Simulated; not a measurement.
# AlN (P6_3mc): the host for defect calculations

Aim: the runs on the perfect crystal AlN (P6_3mc) that a defect calculation needs first.

Main program and level: unnamed code; plane-wave PAW DFT, LDA; relaxation of the defect-free supercell from its symmetric sites, in the first sound run; inputs show where later runs differ.

### Step 1. Set-up

The cell holds 96 atoms: 48 Al and 48 N. Its edges and angles: a = 10.700 Å, b = 10.700 Å, c = 9.887 Å, α = 90.0°, β = 90.0°, γ = 120.0°.

### Step 2. Defect free supercell relaxed from its symmetric sites

This cell, the one that will hold the defects, is built from the relaxed host. Its coarser k-points can move the atoms a little, so it is relaxed from the symmetric sites, as the reference for the test of stability.

Contents of pristine.symmetric/input.yaml:

```yaml
crystal:
  lattice:
    - [9.2663134226, 5.3499085489, 0.0]
    - [-9.2663134226, 5.3499085489, 0.0]
    - [0.0, 0.0, 9.8865429035]
  atoms:
    - { symbol: Al, position: [0.0, 0.1666666666, 0.2485037748] }
    - { symbol: Al, position: [0.1666666666, 0.0, 0.2485037748] }
    - { symbol: Al, position: [0.3333333334, 0.3333333334, 0.2485037748] }
    - { symbol: Al, position: [0.0, 0.3333333334, 0.4985037748] }
    - { symbol: Al, position: [0.1666666666, 0.1666666666, 0.4985037748] }
    - { symbol: Al, position: [0.3333333334, 0.0, 0.4985037748] }
    - { symbol: "N", position: [0.0, 0.3333333334, 0.1894962252] }
    - { symbol: "N", position: [0.1666666666, 0.1666666666, 0.1894962252] }
    - { symbol: "N", position: [0.3333333334, 0.0, 0.1894962252] }
    - { symbol: "N", position: [0.0, 0.1666666666, 0.4394962252] }
    - { symbol: "N", position: [0.1666666666, 0.0, 0.4394962252] }
    - { symbol: "N", position: [0.3333333334, 0.3333333334, 0.4394962252] }
    - { symbol: Al, position: [0.0, 0.1666666666, 0.7485037748] }
    - { symbol: Al, position: [0.1666666666, 0.0, 0.7485037748] }
    - { symbol: Al, position: [0.3333333334, 0.3333333334, 0.7485037748] }
    - { symbol: Al, position: [0.0, 0.3333333334, 0.9985037748] }
    - { symbol: Al, position: [0.1666666666, 0.1666666666, 0.9985037748] }
    - { symbol: Al, position: [0.3333333334, 0.0, 0.9985037748] }
    - { symbol: "N", position: [0.0, 0.3333333334, 0.6894962252] }
    - { symbol: "N", position: [0.1666666666, 0.1666666666, 0.6894962252] }
    - { symbol: "N", position: [0.3333333334, 0.0, 0.6894962252] }
    - { symbol: "N", position: [0.0, 0.1666666666, 0.9394962252] }
    - { symbol: "N", position: [0.1666666666, 0.0, 0.9394962252] }
    - { symbol: "N", position: [0.3333333334, 0.3333333334, 0.9394962252] }
    - { symbol: Al, position: [0.0, 0.6666666666, 0.2485037748] }
    - { symbol: Al, position: [0.1666666666, 0.5, 0.2485037748] }
    - { symbol: Al, position: [0.3333333334, 0.8333333333, 0.2485037748] }
    - { symbol: Al, position: [0.0, 0.8333333333, 0.4985037748] }
    - { symbol: Al, position: [0.1666666666, 0.6666666666, 0.4985037748] }
    - { symbol: Al, position: [0.3333333334, 0.5, 0.4985037748] }
    - { symbol: "N", position: [0.0, 0.8333333333, 0.1894962252] }
    - { symbol: "N", position: [0.1666666666, 0.6666666666, 0.1894962252] }
    - { symbol: "N", position: [0.3333333334, 0.5, 0.1894962252] }
    - { symbol: "N", position: [0.0, 0.6666666666, 0.4394962252] }
    - { symbol: "N", position: [0.1666666666, 0.5, 0.4394962252] }
    - { symbol: "N", position: [0.3333333334, 0.8333333333, 0.4394962252] }
    - { symbol: Al, position: [0.0, 0.6666666666, 0.7485037748] }
    - { symbol: Al, position: [0.1666666666, 0.5, 0.7485037748] }
    - { symbol: Al, position: [0.3333333334, 0.8333333333, 0.7485037748] }
    - { symbol: Al, position: [0.0, 0.8333333333, 0.9985037748] }
    - { symbol: Al, position: [0.1666666666, 0.6666666666, 0.9985037748] }
    - { symbol: Al, position: [0.3333333334, 0.5, 0.9985037748] }
    - { symbol: "N", position: [0.0, 0.8333333333, 0.6894962252] }
    - { symbol: "N", position: [0.1666666666, 0.6666666666, 0.6894962252] }
    - { symbol: "N", position: [0.3333333334, 0.5, 0.6894962252] }
    - { symbol: "N", position: [0.0, 0.6666666666, 0.9394962252] }
    - { symbol: "N", position: [0.1666666666, 0.5, 0.9394962252] }
    - { symbol: "N", position: [0.3333333334, 0.8333333333, 0.9394962252] }
    - { symbol: Al, position: [0.5, 0.1666666666, 0.2485037748] }
    - { symbol: Al, position: [0.6666666666, 0.0, 0.2485037748] }
    - { symbol: Al, position: [0.8333333333, 0.3333333334, 0.2485037748] }
    - { symbol: Al, position: [0.5, 0.3333333334, 0.4985037748] }
    - { symbol: Al, position: [0.6666666666, 0.1666666666, 0.4985037748] }
    - { symbol: Al, position: [0.8333333333, 0.0, 0.4985037748] }
    - { symbol: "N", position: [0.5, 0.3333333334, 0.1894962252] }
    - { symbol: "N", position: [0.6666666666, 0.1666666666, 0.1894962252] }
    - { symbol: "N", position: [0.8333333333, 0.0, 0.1894962252] }
    - { symbol: "N", position: [0.5, 0.1666666666, 0.4394962252] }
    - { symbol: "N", position: [0.6666666666, 0.0, 0.4394962252] }
    - { symbol: "N", position: [0.8333333333, 0.3333333334, 0.4394962252] }
    - { symbol: Al, position: [0.5, 0.1666666666, 0.7485037748] }
    - { symbol: Al, position: [0.6666666666, 0.0, 0.7485037748] }
    - { symbol: Al, position: [0.8333333333, 0.3333333334, 0.7485037748] }
    - { symbol: Al, position: [0.5, 0.3333333334, 0.9985037748] }
    - { symbol: Al, position: [0.6666666666, 0.1666666666, 0.9985037748] }
    - { symbol: Al, position: [0.8333333333, 0.0, 0.9985037748] }
    - { symbol: "N", position: [0.5, 0.3333333334, 0.6894962252] }
    - { symbol: "N", position: [0.6666666666, 0.1666666666, 0.6894962252] }
    - { symbol: "N", position: [0.8333333333, 0.0, 0.6894962252] }
    - { symbol: "N", position: [0.5, 0.1666666666, 0.9394962252] }
    - { symbol: "N", position: [0.6666666666, 0.0, 0.9394962252] }
    - { symbol: "N", position: [0.8333333333, 0.3333333334, 0.9394962252] }
    - { symbol: Al, position: [0.5, 0.6666666666, 0.2485037748] }
    - { symbol: Al, position: [0.6666666666, 0.5, 0.2485037748] }
    - { symbol: Al, position: [0.8333333333, 0.8333333333, 0.2485037748] }
    - { symbol: Al, position: [0.5, 0.8333333333, 0.4985037748] }
    - { symbol: Al, position: [0.6666666666, 0.6666666666, 0.4985037748] }
    - { symbol: Al, position: [0.8333333333, 0.5, 0.4985037748] }
    - { symbol: "N", position: [0.5, 0.8333333333, 0.1894962252] }
    - { symbol: "N", position: [0.6666666666, 0.6666666666, 0.1894962252] }
    - { symbol: "N", position: [0.8333333333, 0.5, 0.1894962252] }
    - { symbol: "N", position: [0.5, 0.6666666666, 0.4394962252] }
    - { symbol: "N", position: [0.6666666666, 0.5, 0.4394962252] }
    - { symbol: "N", position: [0.8333333333, 0.8333333333, 0.4394962252] }
    - { symbol: Al, position: [0.5, 0.6666666666, 0.7485037748] }
    - { symbol: Al, position: [0.6666666666, 0.5, 0.7485037748] }
    - { symbol: Al, position: [0.8333333333, 0.8333333333, 0.7485037748] }
    - { symbol: Al, position: [0.5, 0.8333333333, 0.9985037748] }
    - { symbol: Al, position: [0.6666666666, 0.6666666666, 0.9985037748] }
    - { symbol: Al, position: [0.8333333333, 0.5, 0.9985037748] }
    - { symbol: "N", position: [0.5, 0.8333333333, 0.6894962252] }
    - { symbol: "N", position: [0.6666666666, 0.6666666666, 0.6894962252] }
    - { symbol: "N", position: [0.8333333333, 0.5, 0.6894962252] }
    - { symbol: "N", position: [0.5, 0.6666666666, 0.9394962252] }
    - { symbol: "N", position: [0.6666666666, 0.5, 0.9394962252] }
    - { symbol: "N", position: [0.8333333333, 0.8333333333, 0.9394962252] }
basis:
  ecutwfc: 750
  xc_grid: 2
hamiltonian:
  xc: lda
kpoints:
  mp_grid: { grid: [1, 1, 1] }
scf:
  occupations: { method: fermi_dirac, width: 0.01 }
  max_iter: 80
output:
  forces: true
relax:
  f_tol: 0.01
  max_steps: 60
  escape_saddle: false
checkpoint:
  write: "../pristine.symmetric.run"
  compress: false
  write_wavefunctions: false
  write_every: 100000
```

The run is started by

```console
dft run input.yaml --threads 4 --pin off --max-ram 7536MiB --backend cpu --events-out ev --progress --plain --runs-dir out
```

Numbers of over 12 decimals in the logs are rounded to 6 here.

The log of the run:

```text
[... repeated set-up lines and file paths are left out, and long positions are rounded to six places ...]
Engine: dft, x86_64-unknown-linux-gnu
Pseudopotentials: kind: paw
Pseudopotential: Al, paw, valence charge 3, recommended cutoff 420 eV (normal), Al.paw
Pseudopotential: N, paw, valence charge 5, recommended cutoff 420 eV (normal), N.paw
Functional definition: SPW92
  exchange = slater_x
  correlation = pw_c
Crystal: 96 atoms, lattice volume = 980.230 Å³
Basis set: ecut = 750 eV, 45699 PW (Γ), exchange–correlation on 192×192×180 points (8 copies of the dense FFT grid, shifted against one another)
Bands: 288, of which v1, the nominal top of the filled ones, is band 192 counted from 1 (191 counted from 0)
Symmetry: 288 space group operations
Space group: P63mc (ITA 186), of the structure as read, at distance tolerance 9.9e-5 Å
k-points: 1
Non-local potential: Al, projectors of the file, l = 0: 2, l = 1: 2, l = 2: 1
Non-local potential: N, projectors of the file, l = 0: 2, l = 1: 2, l = 2: 1
PAW form: soft (Blöchl's): semilocal exchange-correlation on the pseudo side does not see the compensation charge
PAW frozen core: Al, regenerated for the run's functional, and the local potential with it (the file was generated under x = pbe(κ = 0.804, μ = 0.219515), c = pbe(β = 0.066725))
PAW frozen core: N, regenerated for the run's functional, and the local potential with it (the file was generated under x = pbe(κ = 0.804, μ = 0.219515), c = pbe(β = 0.066725))
PAW one-centre angular grid: Al, 110 points (default); XC on 64 Gauss nodes
PAW one-centre angular grid: N, 110 points (default); XC on 64 Gauss nodes
Initial density: superposition of atomic densities (neutral atoms: chi_scale 0, normalization atom), corrected by the library's trained network
Initial wavefunctions: pseudopotential atomic-orbital guess
Functional: x = slater, c = lda
SCF iter   1: F=—  HF=-42713.352835 eV  |F-HF|=—  |Δ(HF+E_count)|=         —  Δρ=9.10e-3  dr2=8.91e-1  ethr=1.77e-3  ⟨swp⟩=6.0  Hψ=1318  notcnv=0  defer=24
preconditioner: auto → Resta (q_TF=auto, 2.334 Å⁻¹)  ε∞=4.2  [insulator: Δε(μ)=4.341 eV  Ē_g=13.068 eV  σ=0.010 eV  W_gap=1.00  n_scr=198 (ndim 8)  ℏωp=23.2 eV  f_vac=0.000  D(μ)=0.00/eV (n_scr^D=0)  ε∞_Penn≈4.2]
SCF iter   2: F=—  HF=-42713.082106 eV  |F-HF|=—  |Δ(HF+E_count)|=   2.71e-1  Δρ=3.23e-3  dr2=5.01e-2  ethr=2.32e-4  ⟨swp⟩=2.0  Hψ=469  notcnv=0  defer=87
SCF iter   3: F=—  HF=-42713.064181 eV  |F-HF|=—  |Δ(HF+E_count)|=   1.79e-2  Δρ=1.37e-3  dr2=1.05e-2  ethr=1.30e-5  ⟨swp⟩=2.0  Hψ=202  notcnv=0  defer=87
SCF iter   4: F=—  HF=-42713.059635 eV  |F-HF|=—  |Δ(HF+E_count)|=   4.55e-3  Δρ=1.20e-4  dr2=7.45e-5  ethr=2.73e-6  ⟨swp⟩=3.0  Hψ=396  notcnv=0  defer=87
SCF iter   5: F=—  HF=-42713.060258 eV  |F-HF|=—  |Δ(HF+E_count)|=   6.22e-4  Δρ=2.08e-5  dr2=2.04e-6  ethr=6.51e-10  ⟨swp⟩=2.0  Hψ=932  notcnv=0
SCF iter   6: F=-42713.060257 eV  HF=-42713.060257 eV  |F-HF|=2.26e-10  |Δ(HF+E_count)|=   6.11e-7  Δρ=1.59e-6  dr2=1.25e-8  ethr=5.31e-10  ⟨swp⟩=2.0  Hψ=685  notcnv=0
SCF 1 converged in 6 iterations: F = -42713.060257 eV  dr2 = 1.25e-8
  greatest PAW one-centre occupation: 0.781 electrons in one spin orbital (limit 2), on the N atom at site 92 (counted from 0), in its partial waves of l = 0
relax step   1: F+E_penalty+E_count = -42713.06025722 eV  Δ(F+E_penalty+E_count) = +0.000e0 eV  max|allowed force component| = 1.046e-2 eV/Å  Δτ_max = 0.0000 Å  (6 SCF iters, dr2 threshold 2.50e-6 eV, accepted)
Initial density: handed on by an earlier stage of this run
Initial wavefunctions: those handed on with the density
iter 1 solved again at ethr=1.10e-9 eV; its pass at ethr=3.10e-3 eV (dr2=4.21e-6 eV) is discarded
SCF iter   1: F=—  HF=-42713.060349 eV  |F-HF|=—  |Δ(HF+E_count)|=         —  Δρ=2.22e-5  dr2=4.67e-6  ethr=1.10e-9  ⟨swp⟩=2.0  Hψ=771  notcnv=0  defer=87
SCF iter   2: F=—  HF=-42713.060348 eV  |F-HF|=—  |Δ(HF+E_count)|=   1.62e-6  Δρ=1.07e-5  dr2=1.13e-6  ethr=1.10e-9  ⟨swp⟩=2.0  Hψ=392  notcnv=0  defer=87
SCF iter   3: F=-42713.060347 eV  HF=-42713.060347 eV  |F-HF|=2.46e-9  |Δ(HF+E_count)|=   4.85e-7  Δρ=1.38e-6  dr2=1.06e-8  ethr=2.60e-11  ⟨swp⟩=2.0  Hψ=876  notcnv=0
SCF 2 converged in 3 iterations: F = -42713.060347 eV  dr2 = 1.06e-8
relax step   2: F+E_penalty+E_count = -42713.06034716 eV  Δ(F+E_penalty+E_count) = -8.994e-5 eV  max|allowed force component| = 7.777e-3 eV/Å  Δτ_max = 0.0001 Å  (3 SCF iters, accepted)
SCF converged after 3 iterations
Free energy (F): -42713.060347 eV
Harris-Foulkes:  -42713.060347 eV  (|F-HF|=2.46e-9)
Internal energy: -42713.060347 eV  (E = F + TS)
E sigma→0 (E₀):  -42713.060347 eV
Fermi energy:    9.314946 eV
--- Per-component energies (eV) ---
  E_band       = 709.587402
  E_kinetic    = 7664.642844
  E_local      = -10688.588607  (includes V_loc(G=0)·N_el)
  E_nonlocal   = 2772.000303
  E_hartree    = 3664.703781
  E_xc         = -4838.382549
  E_vxc        = -5176.375297  (∫ρ·V_xc dr)
  E_paw        = -26983.490945  (= ΣΔE_a)
  E_vpaw       = -1191.502024  (= ΣTr[D̂ρ^β])
  E_aug_tail   = 0.000100  (compensation charges beyond the density's cutoff)
  E_ewald      = -14310.461782
  E_core_change = 6.516507  (= ΣΔE_core)
  E_smearing   = -0.000000  (= −TS)
  E_closure    = 0.000000  (closes the sum)
  Σ components = -42713.060347   (vs F -42713.060347, Δ=0.00e0)
--- Forces (eV/Å), atoms counted from 1 ---
  atom   1  Al     0.00000000     0.00000000    -0.00777105
  atom   2  Al     0.00000000     0.00000000    -0.00777105
  atom   3  Al     0.00000000     0.00000000    -0.00777105
  atom   4  Al    -0.00000000    -0.00000000    -0.00777105
  atom   5  Al    -0.00000000    -0.00000000    -0.00777105
  atom   6  Al    -0.00000000    -0.00000000    -0.00777105
  atom   7  N      0.00000000     0.00000000     0.00778338
  atom   8  N      0.00000000     0.00000000     0.00778338
  atom   9  N      0.00000000     0.00000000     0.00778338
  atom  10  N     -0.00000000    -0.00000000     0.00778338
  atom  11  N     -0.00000000    -0.00000000     0.00778338
  atom  12  N      0.00000000    -0.00000000     0.00778338
  atom  13  Al     0.00000000     0.00000000    -0.00777105
  atom  14  Al    -0.00000000     0.00000000    -0.00777105
  atom  15  Al    -0.00000000     0.00000000    -0.00777105
  atom  16  Al    -0.00000000    -0.00000000    -0.00777105
  atom  17  Al    -0.00000000    -0.00000000    -0.00777105
  atom  18  Al    -0.00000000    -0.00000000    -0.00777105
  atom  19  N      0.00000000     0.00000000     0.00778338
  atom  20  N      0.00000000     0.00000000     0.00778338
  atom  21  N      0.00000000     0.00000000     0.00778338
  atom  22  N     -0.00000000    -0.00000000     0.00778338
  atom  23  N     -0.00000000    -0.00000000     0.00778338
  atom  24  N     -0.00000000    -0.00000000     0.00778338
[...]
atom  89  Al     0.00000000    -0.00000000    -0.00777105
  atom  90  Al     0.00000000    -0.00000000    -0.00777105
  atom  91  N      0.00000000     0.00000000     0.00778338
  atom  92  N      0.00000000    -0.00000000     0.00778338
  atom  93  N      0.00000000     0.00000000     0.00778338
  atom  94  N     -0.00000000    -0.00000000     0.00778338
  atom  95  N     -0.00000000    -0.00000000     0.00778338
  atom  96  N     -0.00000000    -0.00000000     0.00778338
  max |Σ_I F_I| component: 5.92e-4 eV/Å
--- Relaxed structure (2 steps of the walk, 2 accepted, 0 SCFs on fresh bases) ---
  F+E_penalty+E_count = -42713.06034716 eV   max|allowed force component| = 7.777e-3 eV/Å
  atoms:
    - { symbol: Al, position: [-1.3877787807814457e-17, 0.166667, 0.248493] }
    - { symbol: Al, position: [0.166667, -2.7755575615628914e-17, 0.248493] }
    - { symbol: Al, position: [0.333333, 0.333333, 0.248493] }
    - { symbol: Al, position: [-2.7755575615628914e-17, 0.333333, 0.498493] }
    - { symbol: Al, position: [0.166667, 0.166667, 0.498493] }
    - { symbol: Al, position: [0.333333, -2.7755575615628914e-17, 0.498493] }
    - { symbol: N, position: [-2.7755575615628914e-17, 0.333333, 0.189507] }
    - { symbol: N, position: [0.166667, 0.166667, 0.189507] }
    - { symbol: N, position: [0.333333, -2.7755575615628914e-17, 0.189507] }
    - { symbol: N, position: [-1.3877787807814457e-17, 0.166667, 0.439507] }
    - { symbol: N, position: [0.166667, -2.7755575615628914e-17, 0.439507] }
    - { symbol: N, position: [0.333333, 0.333333, 0.439507] }
    - { symbol: Al, position: [-1.3877787807814457e-17, 0.166667, 0.748493] }
    - { symbol: Al, position: [0.166667, -2.7755575615628914e-17, 0.748493] }
    - { symbol: Al, position: [0.333333, 0.333333, 0.748493] }
    - { symbol: Al, position: [-2.7755575615628914e-17, 0.333333, 0.998493] }
    - { symbol: Al, position: [0.166667, 0.166667, 0.998493] }
    - { symbol: Al, position: [0.333333, -2.7755575615628914e-17, 0.998493] }
    - { symbol: N, position: [-2.7755575615628914e-17, 0.333333, 0.689507] }
    - { symbol: N, position: [0.166667, 0.166667, 0.689507] }
    - { symbol: N, position: [0.333333, -2.7755575615628914e-17, 0.689507] }
    - { symbol: N, position: [-1.3877787807814457e-17, 0.166667, 0.939507] }
    - { symbol: N, position: [0.166667, -2.7755575615628914e-17, 0.939507] }
    - { symbol: N, position: [0.333333, 0.333333, 0.939507] }
    - { symbol: Al, position: [-5.551115123125783e-17, 0.666667, 0.248493] }
    - { symbol: Al, position: [0.166667, 0.500000, 0.248493] }
    - { symbol: Al, position: [0.333333, 0.833333, 0.248493] }
    - { symbol: Al, position: [0.0, 0.833333, 0.498493] }
    - { symbol: Al, position: [0.166667, 0.666667, 0.498493] }
    - { symbol: Al, position: [0.333333, 0.500000, 0.498493] }
    - { symbol: N, position: [0.0, 0.833333, 0.189507] }
    - { symbol: N, position: [0.166667, 0.666667, 0.189507] }
    - { symbol: N, position: [0.333333, 0.500000, 0.189507] }
    - { symbol: N, position: [-5.551115123125783e-17, 0.666667, 0.439507] }
    - { symbol: N, position: [0.166667, 0.500000, 0.439507] }
    - { symbol: N, position: [0.333333, 0.833333, 0.439507] }
    - { symbol: Al, position: [-5.551115123125783e-17, 0.666667, 0.748493] }
    - { symbol: Al, position: [0.166667, 0.500000, 0.748493] }
    - { symbol: Al, position: [0.333333, 0.833333, 0.748493] }
    - { symbol: Al, position: [0.0, 0.833333, 0.998493] }
    - { symbol: Al, position: [0.166667, 0.666667, 0.998493] }
    - { symbol: Al, position: [0.333333, 0.500000, 0.998493] }
    - { symbol: N, position: [0.0, 0.833333, 0.689507] }
    - { symbol: N, position: [0.166667, 0.666667, 0.689507] }
    - { symbol: N, position: [0.333333, 0.500000, 0.689507] }
    - { symbol: N, position: [-5.551115123125783e-17, 0.666667, 0.939507] }
    - { symbol: N, position: [0.166667, 0.500000, 0.939507] }
    - { symbol: N, position: [0.333333, 0.833333, 0.939507] }
[...]
- { symbol: Al, position: [0.666667, 0.666667, 0.498493] }
    - { symbol: Al, position: [0.833333, 0.500000, 0.498493] }
[...]
- { symbol: N, position: [0.666667, 0.500000, 0.439507] }
    - { symbol: N, position: [0.833333, 0.833333, 0.439507] }
    - { symbol: Al, position: [0.500000, 0.666667, 0.748493] }
    - { symbol: Al, position: [0.666667, 0.500000, 0.748493] }
    - { symbol: Al, position: [0.833333, 0.833333, 0.748493] }
    - { symbol: Al, position: [0.500000, 0.833333, 0.998493] }
    - { symbol: Al, position: [0.666667, 0.666667, 0.998493] }
    - { symbol: Al, position: [0.833333, 0.500000, 0.998493] }
    - { symbol: N, position: [0.500000, 0.833333, 0.689507] }
    - { symbol: N, position: [0.666667, 0.666667, 0.689507] }
    - { symbol: N, position: [0.833333, 0.500000, 0.689507] }
    - { symbol: N, position: [0.500000, 0.666667, 0.939507] }
    - { symbol: N, position: [0.666667, 0.500000, 0.939507] }
    - { symbol: N, position: [0.833333, 0.833333, 0.939507] }
```

Run time: 5.8 s. Hardware: 4 threads of AMD EPYC 9R45, shared host; peak memory 2.1 GiB.

Hardly anything moved in the relaxation; the energy changed by under 0.2 meV an atom.

(Continued in part 2 of 3.)

[Logs are printed without paths, hosts, clocks, repeated set-up lines and the standing remarks that a program may print on its own settings, such as how far it seeks lower states.]

[Hosts, paths, dates, database ids (printed as entryN), source tags and the programs' standing remarks are cut or masked in the printed files.]

[Runs of the host that timed out are not shown.]

[For some hosts the program warned that the k-mesh of the response run may be too coarse for force constants and the static dielectric constant; such warnings are not always shown.]
